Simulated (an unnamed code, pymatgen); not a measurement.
## Powder patterns of BaCd2GaPb with pymatgen

Wanted: positions, intensities and indices of the lines of BaCd2GaPb. A made-up structure: cell and coordinates come from a r2SCAN relaxation of a made-up starting structure.

Library: pymatgen 2026.9.24; kinematic powder X-ray diffraction, neutral independent atoms without anomalous dispersion, Lorentz-polarisation factor of an unpolarised beam without monochromator.

## Run 1: Cu Kα1 X-rays, λ = 1.54056 Å

File sample.cif:

```cif
data_sample
_cell_length_a 4.80951
_cell_length_b 4.80951
_cell_length_c 12.10649
_cell_angle_alpha 90.0000
_cell_angle_beta 90.0000
_cell_angle_gamma 90.0000
_space_group_name_H-M_alt 'I4mm'
_space_group_IT_number 107
loop_
_space_group_symop_operation_xyz
  'x,y,z'
  '-y,x,z'
  '-x,-y,z'
  'y,-x,z'
  '-x,y,z'
  'y,x,z'
  'x,-y,z'
  '-y,-x,z'
  'x+1/2,y+1/2,z+1/2'
  '-y+1/2,x+1/2,z+1/2'
  '-x+1/2,-y+1/2,z+1/2'
  'y+1/2,-x+1/2,z+1/2'
  '-x+1/2,y+1/2,z+1/2'
  'y+1/2,x+1/2,z+1/2'
  'x+1/2,-y+1/2,z+1/2'
  '-y+1/2,-x+1/2,z+1/2'
loop_
_atom_site_label
_atom_site_type_symbol
_atom_site_fract_x
_atom_site_fract_y
_atom_site_fract_z
_atom_site_occupancy
  Pb1 Pb 0.000000 0.000000 0.39108 1
  Ba1 Ba 0.000000 0.000000 0.00208 1
  Cd1 Cd 0.500000 0.000000 0.23860 1
  Ga1 Ga 0.500000 0.500000 0.12303 1
```

run.py:

```python
from pymatgen.analysis.diffraction.xrd import XRDCalculator
from pymatgen.io.cif import CifParser

s = CifParser("sample.cif", occupancy_tolerance=1.01).parse_structures(primitive=False)[0]
print(s.composition.formula, "|", len(s), "sites | density %.3f g/cm^3" % s.density)
calc = XRDCalculator(wavelength="CuKa1")
pat = calc.get_pattern(s, two_theta_range=(0, 65))
print("two_theta,d_spacing,intensity,reflections")
for tt, d, i, hkls in zip(pat.x, pat.d_hkls, pat.y, pat.hkls):
    if i < 0.5:
        continue
    print(f"{tt:.3f},{d:.4f},{i:.2f}," + " ".join("(" + " ".join(map(str, h["hkl"])) + ")x%d" % h["multiplicity"] for h in hkls))
```

```console
$ python run.py
```

```text
Ba2 Cd4 Ga2 Pb2 | 10 sites | density 7.579 g/cm^3
two_theta,d_spacing,intensity,reflections
14.622,6.0532,7.67,(0 0 2)x2
19.847,4.4697,17.73,(1 0 1)x8
26.182,3.4008,12.06,(1 1 0)x4
28.856,3.0914,56.07,(1 0 3)x8
29.488,3.0266,3.77,(0 0 4)x2
30.116,2.9649,100.00,(1 1 2)x8
37.364,2.4048,61.68,(2 0 0)x4
39.838,2.2609,31.18,(1 1 4)x8
40.323,2.2349,2.75,(2 0 2)x8
41.730,2.1627,32.59,(1 0 5)x8
42.659,2.1177,5.51,(2 1 1)x16
44.885,2.0177,3.63,(0 0 6)x2
47.884,1.8981,28.12,(2 1 3)x16
48.298,1.8828,3.67,(2 0 4)x8
52.704,1.7353,4.99,(1 1 6)x8
53.872,1.7004,21.16,(2 2 0)x4
56.137,1.6371,1.07,(2 2 2)x8
56.497,1.6275,2.20,(1 0 7)x8
57.242,1.6080,25.83,(2 1 5)x16
57.981,1.5893,1.15,(3 0 1)x8
59.780,1.5457,6.11,(2 0 6)x8
60.857,1.5209,2.59,(3 1 0)x8
61.195,1.5133,5.09,(0 0 8)x2
62.262,1.4899,6.46,(3 0 3)x8
62.610,1.4825,1.63,(2 2 4)x8
62.960,1.4751,23.77,(3 1 2)x16
```

It took 1.4 s on 4 threads of Arm Neoverse V1 (shared host), peak memory 0.17 GiB.

26 lines are printed; the strongest is 112 at 30.12° (d = 2.965 Å).

## Run 2: Cu Kα1 X-rays, λ = 1.54056 Å

Changes to run.py:

```diff
@@ -6 +6 @@
-calc = XRDCalculator(wavelength="CuKa1")
+calc = XRDCalculator(wavelength="CuKa1", debye_waller_factors={"Pb": 0.91, "Ba": 0.93, "Cd": 0.98, "Ga": 1.14})
```

```console
$ python run.py
```

```text
Ba2 Cd4 Ga2 Pb2 | 10 sites | density 7.579 g/cm^3
two_theta,d_spacing,intensity,reflections
14.622,6.0532,8.00,(0 0 2)x2
19.847,4.4697,18.29,(1 0 1)x8
26.182,3.4008,12.22,(1 1 0)x4
28.856,3.0914,56.32,(1 0 3)x8
29.488,3.0266,3.78,(0 0 4)x2
30.116,2.9649,100.00,(1 1 2)x8
37.364,2.4048,59.85,(2 0 0)x4
39.838,2.2609,29.85,(1 1 4)x8
40.323,2.2349,2.68,(2 0 2)x8
41.730,2.1627,31.06,(1 0 5)x8
42.659,2.1177,5.26,(2 1 1)x16
44.885,2.0177,3.42,(0 0 6)x2
47.884,1.8981,26.06,(2 1 3)x16
48.298,1.8828,3.39,(2 0 4)x8
52.704,1.7353,4.48,(1 1 6)x8
53.872,1.7004,18.89,(2 2 0)x4
56.137,1.6371,0.97,(2 2 2)x8
56.497,1.6275,1.99,(1 0 7)x8
57.242,1.6080,22.68,(2 1 5)x16
57.981,1.5893,1.02,(3 0 1)x8
59.780,1.5457,5.32,(2 0 6)x8
60.857,1.5209,2.24,(3 1 0)x8
61.195,1.5133,4.34,(0 0 8)x2
62.262,1.4899,5.53,(3 0 3)x8
62.610,1.4825,1.39,(2 2 4)x8
62.960,1.4751,20.22,(3 1 2)x16
```

Time and hardware: 1.4 s on 4 threads of Arm Neoverse V1, on a shared host, peak memory 0.17 GiB.

26 lines are printed; the strongest is 112 at 30.12° (d = 2.965 Å).

## Run 3: Cu Kα1 X-rays, λ = 1.54056 Å

Changes to run.py:

```diff
@@ -6 +6 @@
-calc = XRDCalculator(wavelength="CuKa1", debye_waller_factors={"Pb": 0.91, "Ba": 0.93, "Cd": 0.98, "Ga": 1.14})
+calc = XRDCalculator(wavelength="CuKa1", debye_waller_factors={"Pb": 1.82, "Ba": 1.86, "Cd": 1.96, "Ga": 2.28})
```

```console
$ python run.py
```

```text
Ba2 Cd4 Ga2 Pb2 | 10 sites | density 7.579 g/cm^3
two_theta,d_spacing,intensity,reflections
14.622,6.0532,8.34,(0 0 2)x2
19.847,4.4697,18.86,(1 0 1)x8
26.182,3.4008,12.39,(1 1 0)x4
28.856,3.0914,56.58,(1 0 3)x8
29.488,3.0266,3.79,(0 0 4)x2
30.116,2.9649,100.00,(1 1 2)x8
37.364,2.4048,58.08,(2 0 0)x4
39.838,2.2609,28.57,(1 1 4)x8
40.323,2.2349,2.60,(2 0 2)x8
41.730,2.1627,29.60,(1 0 5)x8
42.659,2.1177,5.02,(2 1 1)x16
44.885,2.0177,3.22,(0 0 6)x2
47.884,1.8981,24.15,(2 1 3)x16
48.298,1.8828,3.14,(2 0 4)x8
52.704,1.7353,4.02,(1 1 6)x8
53.872,1.7004,16.86,(2 2 0)x4
56.137,1.6371,0.88,(2 2 2)x8
56.497,1.6275,1.80,(1 0 7)x8
57.242,1.6080,19.92,(2 1 5)x16
57.981,1.5893,0.90,(3 0 1)x8
59.780,1.5457,4.63,(2 0 6)x8
60.857,1.5209,1.93,(3 1 0)x8
61.195,1.5133,3.71,(0 0 8)x2
62.262,1.4899,4.73,(3 0 3)x8
62.610,1.4825,1.19,(2 2 4)x8
62.960,1.4751,17.19,(3 1 2)x16
```

Run time: 1.5 s on 4 threads of Arm Neoverse V1, with other jobs on the host, peak memory 0.17 GiB.

26 lines are printed; the strongest is 112 at 30.12° (d = 2.965 Å).

## Run 4: Cu Kα1 X-rays, λ = 1.54056 Å

Changes to run.py:

```diff
@@ -6 +6 @@
-calc = XRDCalculator(wavelength="CuKa1", debye_waller_factors={"Pb": 1.82, "Ba": 1.86, "Cd": 1.96, "Ga": 2.28})
+calc = XRDCalculator(wavelength="CuKa1", debye_waller_factors={"Pb": 3.64, "Ba": 3.72, "Cd": 3.92, "Ga": 4.56})
```

```console
$ python run.py
```

```text
Ba2 Cd4 Ga2 Pb2 | 10 sites | density 7.579 g/cm^3
two_theta,d_spacing,intensity,reflections
14.622,6.0532,9.08,(0 0 2)x2
19.847,4.4697,20.07,(1 0 1)x8
26.182,3.4008,12.72,(1 1 0)x4
28.856,3.0914,57.09,(1 0 3)x8
29.488,3.0266,3.81,(0 0 4)x2
30.116,2.9649,100.00,(1 1 2)x8
37.364,2.4048,54.69,(2 0 0)x4
39.838,2.2609,26.18,(1 1 4)x8
40.323,2.2349,2.46,(2 0 2)x8
41.730,2.1627,26.89,(1 0 5)x8
42.659,2.1177,4.58,(2 1 1)x16
44.885,2.0177,2.86,(0 0 6)x2
47.884,1.8981,20.74,(2 1 3)x16
48.298,1.8828,2.68,(2 0 4)x8
52.704,1.7353,3.24,(1 1 6)x8
53.872,1.7004,13.45,(2 2 0)x4
56.137,1.6371,0.73,(2 2 2)x8
56.497,1.6275,1.47,(1 0 7)x8
57.242,1.6080,15.37,(2 1 5)x16
57.981,1.5893,0.70,(3 0 1)x8
59.780,1.5457,3.51,(2 0 6)x8
60.857,1.5209,1.44,(3 1 0)x8
61.195,1.5133,2.71,(0 0 8)x2
62.262,1.4899,3.46,(3 0 3)x8
62.610,1.4825,0.86,(2 2 4)x8
62.960,1.4751,12.44,(3 1 2)x16
```

Time and hardware: 1.5 s on 4 threads of Arm Neoverse V1, with other jobs on the host, peak memory 0.17 GiB.

26 lines are printed; the strongest is 112 at 30.12° (d = 2.965 Å).

**Reading.** The cell of run 1 is tetragonal, I4mm. All indices obey h+k+l=2n, so the lattice is body-centred (I). The space group sets no further condition on zones or rows. Absences alone leave I4, I-4, I4/m, I422, I4mm, I-4m2, I-42m and I4/mmm; intensities must choose among them.

[Logs are printed without paths, hosts, clocks, repeated set-up lines and the standing remarks that a program may print on its own settings, such as how far it seeks lower states.]

[A formula made up here can match a known compound.]
